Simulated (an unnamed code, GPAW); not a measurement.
# H2 in line between two Sn chains: relaxation, then transmission at several levels, part 3 of 4

Aim: the conductance of H2 in line between two Sn chains after relaxation, and whether geometry, basis or functional moves it most.

GPAW 26.7.0 and the unnamed code; unnamed-code plane waves; relaxation of the junction with the lead ends held; PAW set soft_1 (the session's first sound run).

So far, transmission at the Fermi level (one spin): step 3 (plane waves, PBE) 4.1e-5.

### 4. GPAW, dzp

Localised orbitals split the wire into layers that couple to their neighbours alone, which is what the Green's function method needs; double zeta with polarisation is the usual level for numbers.

This step: GPAW LCAO, PAW setups; Landauer transmission from Green's functions with principal layers (ASE), zero bias (GPAW 26.7.0).

Input file run.py:

```python
import json
import numpy as np
from ase import Atoms
from ase.transport.calculators import TransportCalculator
from gpaw import GPAW, FermiDirac
from gpaw.lcao.tools import get_lcao_hamiltonian
from scipy.linalg import eigh

# The junction with lead layers at both ends, along the third cell vector
device = Atoms(
    ['Sn', 'Sn', 'Sn', 'Sn', 'Sn', 'Sn', 'H', 'H', 'Sn', 'Sn', 'Sn', 'Sn', 'Sn', 'Sn'],
    positions=[
        [4.50000, 4.50000, 1.37500],
        [4.50000, 4.50000, 4.12500],
        [4.50000, 4.50000, 6.87500],
        [4.50000, 4.50000, 9.62500],
        [6.01815, 4.58447, 11.97272],
        [2.98735, 4.58063, 11.97506],
        [4.46332, 4.35796, 16.56885],
        [4.75136, 4.59912, 17.21921],
        [4.38696, 5.98557, 22.33839],
        [4.38339, 2.95439, 22.37105],
        [4.50000, 4.50000, 24.70180],
        [4.50000, 4.50000, 27.45180],
        [4.50000, 4.50000, 30.20180],
        [4.50000, 4.50000, 32.95180]],
    cell=[[9.0, 0.0, 0.0], [0.0, 9.0, 0.0], [0.0, 0.0, 34.3268]],
    pbc=True)

# One principal layer of the lead: the first 3 atoms of the device
lead = Atoms(
    ['Sn', 'Sn', 'Sn'],
    positions=[
        [4.50000, 4.50000, 1.37500],
        [4.50000, 4.50000, 4.12500],
        [4.50000, 4.50000, 6.87500]],
    cell=[[9.0, 0.0, 0.0], [0.0, 9.0, 0.0], [0.0, 0.0, 8.25]],
    pbc=True)

settings = dict(mode='lcao', basis='dzp', xc='PBE', h=0.2,
                occupations=FermiDirac(0.1), maxiter=250,
                mixer=dict(beta=0.1, nmaxold=8, weight=100.0),
                convergence=dict(density=0.0001))
energies = np.arange(-2, 2 + 1e-9, 0.025)
eta = 0.0001
n1, n2 = 1, 1
# k and -k transmit alike, so half of the mesh across the current serves
mesh = [(i, j) for i in range(n1) for j in range(n2) if (i, j) <= (-i % n1, -j % n2)]
weights = np.array([1 if (i, j) == (-i % n1, -j % n2) else 2 for i, j in mesh]) / (n1 * n2)

# [... helper functions left out ...]
fermi_lead = ground_state(lead, (1, 1, 14), 'lead.txt')
fermi_device = ground_state(device, (1, 1, 3), 'device.txt')
# [... loop over the mesh left out, but for ...]
        # Shift the lead onto the potential of the device's first layer
        shift = ((H[:, 0, 0] - H0[:, 0, 0]) / S0[0, 0]).real.mean()
# [...]
kT = 8.617333e-5 * 300
bias = [0.1, 0.2, 0.5, 1.0, 1.5, 2.0]
# [... integrals and printing left out ...]
```

Launch:

```console
> OMP_NUM_THREADS=1 OPENBLAS_NUM_THREADS=1 python run.py
```

What it wrote:

```text
basis functions: device 286, principal layer 69
Fermi level: lead -2.9469 eV, device -2.9468 eV; lead shifted by -0.0415 eV
largest coupling past the next layer 3.84e-07 eV, largest misfit of the first layer 0.170 eV
  E-E_F (eV)   T (one spin)  channels
    -2.000    6.5761e-07    1.0000
    -1.975    6.6410e-07    1.0000
    -1.950    6.7024e-07    1.0000
    -1.925    6.7603e-07    1.0000
    -1.900    6.8148e-07    1.0000
    -1.875    6.8657e-07    1.0000
    -1.850    6.9132e-07    1.0000
    -1.825    6.9570e-07    1.0000
    -1.800    6.9973e-07    1.0000
    -1.775    7.0337e-07    1.0000
    -1.750    7.0664e-07    1.0000
    -1.725    7.0951e-07    1.0000
    -1.700    7.1197e-07    1.0000
    -1.675    7.1401e-07    1.0000
    -1.650    7.1561e-07    1.0000
    -1.625    7.1676e-07    1.0000
[...]
1.825    5.1058e-05    3.0000
     1.850    5.2517e-05    3.0000
     1.875    5.4034e-05    3.0000
     1.900    5.5611e-05    3.0000
     1.925    5.7250e-05    3.0000
     1.950    5.8954e-05    3.0000
     1.975    6.0725e-05    3.0000
     2.000    6.2565e-05    3.0000
conductance at 300 K: 4.6002e-05 G0 a cell; thermopower 31.6 uV/K
current from the zero-bias T(E) at 0.1 V: 0.0003622 uA
current from the zero-bias T(E) at 0.2 V: 0.0007609 uA
current from the zero-bias T(E) at 0.5 V: 0.0024793 uA
current from the zero-bias T(E) at 1.0 V: 0.0036699 uA
current from the zero-bias T(E) at 1.5 V: 0.004104 uA
current from the zero-bias T(E) at 2.0 V: 0.0045692 uA
```

Numbers from this step:

- conductance: 4.60e-5 G₀
- thermopower: 31.60 μV/K
- largest coupling past the next principal layer: 3.84e-7 eV
- largest misfit of the first principal layer: 0.1701 eV
- shift that aligns the lead: -0.04151 eV
- basis functions of the junction: 286
- basis functions of a principal layer: 69
- transmission at the Fermi level (one spin): 4.41e-5

One spin. The transmission, zone mean by energy, zero at the Fermi level:

energy (eV), transmission, zone mean and a bar:
```
   -2.000    0.00000 
   -1.800    0.00000 
   -1.600    0.00000 
   -1.400    0.00000 
   -1.200    0.00000 
   -1.000    0.00000 
   -0.800    0.00000 
   -0.600    0.00000 
   -0.400    0.00000 
   -0.250    0.00017 ##############################
   -0.200    0.00015 ##########################
    0.000    0.00004 ########
    0.200    0.00003 #####
    0.400    0.00002 ####
    0.600    0.00002 ####
    0.800    0.00002 ####
    1.000    0.00002 ####
    1.200    0.00003 #####
    1.400    0.00003 ######
    1.600    0.00004 #######
    1.800    0.00005 ########
    2.000    0.00006 ###########
```

Crossings of the lead's bands, unfolded to its shortest repeat. Table of open channels, zone mean by energy, zero at the Fermi level:

```csv
energy (eV),"open channels, zone mean"
-2.000,1
-1.800,1
-1.600,1
-1.400,1
-1.200,1
-1.000,1
-0.800,3
-0.600,3
-0.400,3
-0.200,3
0.000,3
0.200,3
0.400,3
0.600,3
0.800,3
1.000,3
1.200,3
1.400,3
1.600,3
1.800,3
2.000,3
```

Not self-consistent under bias; the bias window is split evenly. The current through one cell, from the zero-bias transmission by bias:

```
bias (V)  current through one cell, from the zero-bias transmission (nA)
   0.100                                                           0.362
   0.200                                                           0.761
   0.500                                                            2.48
   1.000                                                            3.67
   1.500                                                            4.10
   2.000                                                            4.57
```

Table of transmission of the three most open eigenchannels by energy, zero at the Fermi level:

```
energy (eV)  channel 1  channel 2  channel 3
     -2.000     6.6e-7          0          0
     -1.800     7.0e-7          0          0
     -1.600     7.2e-7          0          0
     -1.400     7.0e-7          0          0
     -1.200     6.4e-7          0          0
     -1.000     5.1e-7          0          0
     -0.800     7.6e-7     1.1e-9    2.3e-12
     -0.600     2.5e-7    1.9e-10    1.4e-11
     -0.400     1.4e-6    4.0e-10    2.6e-11
     -0.200     1.5e-4     2.7e-9    1.7e-12
      0.000     4.4e-5     2.9e-9    1.1e-12
      0.200     2.7e-5     2.4e-9          0
      0.400     2.3e-5     2.0e-9          0
      0.600     2.2e-5     1.7e-9          0
      0.800     2.3e-5     1.7e-9          0
      1.000     2.5e-5     1.7e-9          0
      1.200     2.8e-5     2.0e-9    1.2e-12
      1.400     3.4e-5     2.3e-9    1.7e-12
      1.600     4.0e-5     3.1e-9    2.3e-12
      1.800     5.0e-5     3.7e-9    3.0e-12
      2.000     6.3e-5     4.5e-9    3.9e-12
```

Couplings past the next layer reach 3.8e-7 eV, small enough to drop; the matrix elements of the cell's first layer differ from the bulk lead's by up to 0.17 eV. That layer keeps its own values in the calculation, and only beyond it is the lead taken as perfect. The Fermi levels of lead and junction count from different zeros of potential, one for each periodic cell; with both set to zero, the small remaining shift is what aligns them. By hand: G = 4.60e-5 × 77.48 μS = 0.00356 μS, a resistance of 2.8e5 kΩ; at 0.1 V a linear junction would pass 3.6e-4 μA, and the integral over the bias window gives 3.6e-4 μA. Mott's formula, S = -(π²/3)(k_B²T/e) d ln T/dE, has the prefactor 7.33 μV/K·eV at 300 K; T = 4.88e-5 at -0.025 eV and 4.03e-5 at 0.025 eV give a slope of -3.84 per eV and S = 28.2 μV/K, beside 31.6 μV/K from the thermal integral, which interpolates the same grid.

### 5. Single-zeta polarised basis

One radial function a shell plus polarisation makes the matrices smaller; the question is what that costs.

Edit run.py of step 4 so:

```diff
@@ -39,3 +39,3 @@
 
-settings = dict(mode='lcao', basis='dzp', xc='PBE', h=0.2,
+settings = dict(mode='lcao', basis='szp(dzp)', xc='PBE', h=0.2,
                 occupations=FermiDirac(0.1), maxiter=250,
```

What it wrote:

```text
basis functions: device 176, principal layer 42
Fermi level: lead -3.2113 eV, device -3.1469 eV; lead shifted by -0.0409 eV
largest coupling past the next layer 3.63e-07 eV, largest misfit of the first layer 0.200 eV
  E-E_F (eV)   T (one spin)  [channel counts left out]
    -2.000    2.4693e-07
    -1.975    2.4802e-07
    -1.950    2.4886e-07
[...]
1.975    5.0304e-06
     2.000    5.0849e-06
conductance at 300 K: 1.6814e-05 G0 a cell; thermopower 47.73 uV/K
current from the zero-bias T(E) at 0.1 V: 0.00013402 uA
current from the zero-bias T(E) at 0.2 V: 0.0002926 uA
current from the zero-bias T(E) at 0.5 V: 0.0011978 uA
current from the zero-bias T(E) at 1.0 V: 0.001794 uA
current from the zero-bias T(E) at 1.5 V: 0.0018815 uA
current from the zero-bias T(E) at 2.0 V: 0.0019623 uA
```

Numbers from this step:

```yaml
conductance: 1.68e-5 G₀
thermopower: 47.73 μV/K
largest_coupling_past_the_next_principal_layer: 3.63e-7 eV
largest_misfit_of_the_first_principal_layer: 0.1998 eV
shift_that_aligns_the_lead: -0.04089 eV
basis_functions_of_the_junction: 176
basis_functions_of_a_principal_layer: 42
transmission_at_the_fermi_level_one_spin: 1.56e-5
```

One spin. Transmission, zone mean against energy, zero at the Fermi level:

| energy (eV) | transmission, zone mean |
| --- | --- |
| -2.000 | 2.5e-7 |
| -1.900 | 2.5e-7 |
| -1.800 | 2.5e-7 |
| -1.700 | 2.5e-7 |
| -1.600 | 2.4e-7 |
| -1.500 | 2.3e-7 |
| -1.400 | 2.1e-7 |
| -1.300 | 1.9e-7 |
| -1.200 | 1.7e-7 |
| -1.100 | 1.4e-7 |
| -1.000 | 1.1e-7 |
| -0.900 | 8.1e-8 |
| -0.800 | 8.0e-8 |
| -0.700 | 4.5e-8 |
| -0.600 | 1.1e-8 |
| -0.500 | 9.0e-9 |
| -0.400 | 8.7e-7 |
| -0.300 | 5.2e-5 |
| -0.250 | 1.2e-4 |
| -0.200 | 9.3e-5 |
| -0.100 | 3.2e-5 |
| 0.000 | 1.6e-5 |
| 0.100 | 1.0e-5 |
| 0.200 | 7.5e-6 |
| 0.300 | 6.1e-6 |
| 0.400 | 5.3e-6 |
| 0.500 | 4.8e-6 |
| 0.600 | 4.5e-6 |
| 0.700 | 4.3e-6 |
| 0.800 | 4.1e-6 |
| 0.900 | 4.1e-6 |
| 1.000 | 4.0e-6 |
| 1.100 | 4.0e-6 |
| 1.200 | 4.0e-6 |
| 1.300 | 4.1e-6 |
| 1.400 | 4.2e-6 |
| 1.500 | 4.3e-6 |
| 1.600 | 4.4e-6 |
| 1.700 | 4.5e-6 |
| 1.800 | 4.7e-6 |
| 1.900 | 4.9e-6 |
| 2.000 | 5.1e-6 |

The conductance, 1.7e-5 G₀, lies 63 % below that of the dzp run.

### 6. GPAW, sz: basis = "sz(dzp)"

The minimal basis is the cheapest rung: no second zeta and no polarisation.

Edit run.py of step 5 so:

```diff
@@ -39,3 +39,3 @@
 
-settings = dict(mode='lcao', basis='szp(dzp)', xc='PBE', h=0.2,
+settings = dict(mode='lcao', basis='sz(dzp)', xc='PBE', h=0.2,
                 occupations=FermiDirac(0.1), maxiter=250,
```

What it wrote:

```text
basis functions: device 110, principal layer 27
Fermi level: lead -3.0929 eV, device -3.0477 eV; lead shifted by -0.0485 eV
largest coupling past the next layer 4.07e-07 eV, largest misfit of the first layer 0.248 eV
  E-E_F (eV)   T (one spin)  [channel counts left out]
    -2.000    2.9496e-07
    -1.975    2.9573e-07
    -1.950    2.9633e-07
[...]
1.975    7.5127e-06
     2.000    7.6123e-06
conductance at 300 K: 2.3864e-05 G0 a cell; thermopower 59.61 uV/K
current from the zero-bias T(E) at 0.1 V: 0.00019277 uA
current from the zero-bias T(E) at 0.2 V: 0.00044004 uA
current from the zero-bias T(E) at 0.5 V: 0.0022848 uA
current from the zero-bias T(E) at 1.0 V: 0.0032455 uA
current from the zero-bias T(E) at 1.5 V: 0.0033606 uA
current from the zero-bias T(E) at 2.0 V: 0.0034698 uA
```

This step gave:

| Property | Result |
| --- | --- |
| conductance | 2.39e-5 G₀ |
| thermopower | 59.61 μV/K |
| largest coupling past the next principal layer | 4.07e-7 eV |
| largest misfit of the first principal layer | 0.2485 eV |
| shift that aligns the lead | -0.04849 eV |
| basis functions of the junction | 110 |
| basis functions of a principal layer | 27 |
| transmission at the Fermi level (one spin) | 2.15e-5 |

One spin. Transmission, zone mean against energy, zero at the Fermi level:

```csv
energy (eV),"transmission, zone mean"
-2.000,2.9e-7
-1.900,3.0e-7
-1.800,3.0e-7
-1.700,2.9e-7
-1.600,2.9e-7
-1.500,2.8e-7
-1.400,2.6e-7
-1.300,2.4e-7
-1.200,2.2e-7
-1.100,1.9e-7
-1.000,1.5e-7
-0.900,1.5e-7
-0.800,1.3e-7
-0.700,7.1e-8
-0.600,2.2e-8
-0.500,6.8e-9
-0.400,3.5e-7
-0.300,5.3e-5
-0.225,3.0e-4
-0.200,2.2e-4
-0.100,5.1e-5
0.000,2.1e-5
0.100,1.3e-5
0.200,9.7e-6
0.300,7.9e-6
0.400,6.9e-6
0.500,6.3e-6
0.600,5.9e-6
0.700,5.7e-6
0.800,5.5e-6
0.900,5.5e-6
1.000,5.5e-6
1.100,5.5e-6
1.200,5.6e-6
1.300,5.7e-6
1.400,5.9e-6
1.500,6.4e-6
1.600,6.2e-6
1.700,6.6e-6
1.800,6.9e-6
1.900,7.2e-6
2.000,7.6e-6
```

The conductance, 2.4e-5 G₀, lies 48 % below that of the dzp run.

### 7. revPBE in the dzp basis: xc = "revPBE"

Back in the dzp basis, the functional changes from PBE to revPBE, to set the spread between functionals beside that between bases.

Edit run.py of step 6 so:

```diff
@@ -39,3 +39,3 @@
 
-settings = dict(mode='lcao', basis='sz(dzp)', xc='PBE', h=0.2,
+settings = dict(mode='lcao', basis='dzp', xc='revPBE', h=0.2,
                 occupations=FermiDirac(0.1), maxiter=250,
```

What it wrote:

```text
basis functions: device 286, principal layer 69
Fermi level: lead -2.8676 eV, device -2.8687 eV; lead shifted by -0.0423 eV
largest coupling past the next layer 3.82e-07 eV, largest misfit of the first layer 0.176 eV
  E-E_F (eV)   T (one spin)  channels
    -2.000    6.4943e-07    1.0000
    -1.975    6.5578e-07    1.0000
    -1.950    6.6181e-07    1.0000
[...]
1.975    6.1131e-05    3.0000
     2.000    6.3009e-05    3.0000
conductance at 300 K: 4.3406e-05 G0 a cell; thermopower 30.15 uV/K
current from the zero-bias T(E) at 0.1 V: 0.0003414 uA
current from the zero-bias T(E) at 0.2 V: 0.00071486 uA
current from the zero-bias T(E) at 0.5 V: 0.0022941 uA
current from the zero-bias T(E) at 1.0 V: 0.0034252 uA
current from the zero-bias T(E) at 1.5 V: 0.0038517 uA
current from the zero-bias T(E) at 2.0 V: 0.004312 uA
```

This step gave:

```
conductance                                    : 4.34e-5 G₀
thermopower                                    : 30.15 μV/K
largest coupling past the next principal layer : 3.82e-7 eV
largest misfit of the first principal layer    : 0.1760 eV
shift that aligns the lead                     : -0.04232 eV
basis functions of the junction                : 286
basis functions of a principal layer           : 69
transmission at the Fermi level (one spin)     : 4.17e-5
```

The conductance, 4.3e-5 G₀, lies 5.6 % below that of the dzp run.

### 8. Without the relaxation: geometry = "as built"

The dzp basis with PBE on the structure as first built shows what the relaxation was worth.

Edit run.py of step 7 so:

```diff
@@ -16,8 +16,8 @@
         [4.50000, 4.50000, 9.62500],
-        [6.01815, 4.58447, 11.97272],
-        [2.98735, 4.58063, 11.97506],
-        [4.46332, 4.35796, 16.56885],
-        [4.75136, 4.59912, 17.21921],
-        [4.38696, 5.98557, 22.33839],
-        [4.38339, 2.95439, 22.37105],
+        [4.50000, 4.50000, 12.37500],
+        [4.50000, 4.50000, 15.12500],
+        [4.50000, 4.50000, 16.73840],
+        [4.50000, 4.50000, 17.58840],
+        [4.50000, 4.50000, 19.20180],
+        [4.50000, 4.50000, 21.95180],
         [4.50000, 4.50000, 24.70180],
@@ -39,3 +39,3 @@
 
-settings = dict(mode='lcao', basis='dzp', xc='revPBE', h=0.2,
+settings = dict(mode='lcao', basis='dzp', xc='PBE', h=0.2,
                 occupations=FermiDirac(0.1), maxiter=250,
```

What it wrote:

```text
basis functions: device 286, principal layer 69
Fermi level: lead -2.9469 eV, device -2.9268 eV; lead shifted by -0.0003 eV
largest coupling past the next layer 3.84e-07 eV, largest misfit of the first layer 0.037 eV
  E-E_F (eV)   T (one spin)  [channel counts left out]
    -2.000    9.9548e-01
    -1.975    9.9601e-01
    -1.950    9.9649e-01
[...]
1.975    1.4101e+00
     2.000    1.4054e+00
conductance at 300 K: 2.006 G0 a cell; thermopower 0.5801 uV/K
current from the zero-bias T(E) at 0.1 V: 15.523 uA
current from the zero-bias T(E) at 0.2 V: 30.933 uA
current from the zero-bias T(E) at 0.5 V: 75.534 uA
current from the zero-bias T(E) at 1.0 V: 141.96 uA
current from the zero-bias T(E) at 1.5 V: 198.53 uA
current from the zero-bias T(E) at 2.0 V: 247.53 uA
```

This step gave:

* conductance: 2.006 G₀
* largest coupling past the next principal layer: 3.84e-7 eV
* largest misfit of the first principal layer: 0.03713 eV
* shift that aligns the lead: -3.16e-4 eV
* transmission at the Fermi level (one spin): 2.013

[end of part 3 of 4]

[Logs are printed without paths, hosts, clocks, repeated set-up lines and the standing remarks that a program may print on its own settings, such as how far it seeks lower states.]

[Hosts, paths, dates, database ids (printed as entryN), source tags and the programs' standing remarks are cut or masked in the printed files.]
